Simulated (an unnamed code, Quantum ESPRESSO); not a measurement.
# 2H-WSeTe, 1 layer: the dipole at a withheld member of a series

How the rows were computed: Quantum ESPRESSO 7.5, PBE, GBRV ultrasoft. Cell and atoms are relaxed without a field with a D3(BJ) correction and then held. Sawtooth field with dipole correction, 17 Å of vacuum in the starting cell, Fermi-Dirac smearing of 0.002 Ry; bands along a path at each field. The series steps the field along the normal.

```
field along the normal  dipole (e Å)
                 0 V/Å       −0.0404
              0.05 V/Å       −0.0239
               0.1 V/Å       −0.0073
               0.2 V/Å        0.0258
               0.3 V/Å        0.0590
```

To predict: What is the dipole at 0.4 V/Å?

**Worked estimate.** The rows at 0.2 V/Å and 0.3 V/Å give a slope of (0.0590 − (0.0258))/(0.3 − (0.2)) = 0.332, so a straight line gives 0.0922 e Å. A parabola through these and the row at 0.1 V/Å gives 0.0923 e Å.

**Check.** 0.0922 e Å. The line misses by 0.0000 and the parabola by +0.0001 e Å. Both misses are under 5 % of the step from the nearer row.

Caveats: Ions are held; semilocal gaps are too small; in strong fields empty levels can belong to the vacuum; one stacking. Members without a usable value, or on the other side of zero field or charge, are not listed.

Measured cost of this study's runs, whether or not they are used above (PBE, TeWSe, 3 atoms), all on 4 MPI ranks of Intel Xeon Platinum 8488C (Sapphire Rapids), shared host:

| program | run | k-mesh | cutoff | runs | wall time |
| --- | --- | --- | --- | --- | --- |
| Quantum ESPRESSO's pw.x | SCF | 12×12×1 | 40 Ry | 11 | 31 to 40 s each |
| Quantum ESPRESSO's pp.x | post-processing | – | – | 11 | 1.7 to 1.8 s each |
| Quantum ESPRESSO's pw.x | bands at fixed density | – | 40 Ry | 11 | 14 to 15 s each |

Each time is that of one step. Some steps read the files of earlier runs, which need not all be listed here.

[Logs are printed without paths, hosts, clocks, repeated set-up lines and the standing remarks that a program may print on its own settings, such as how far it seeks lower states.]
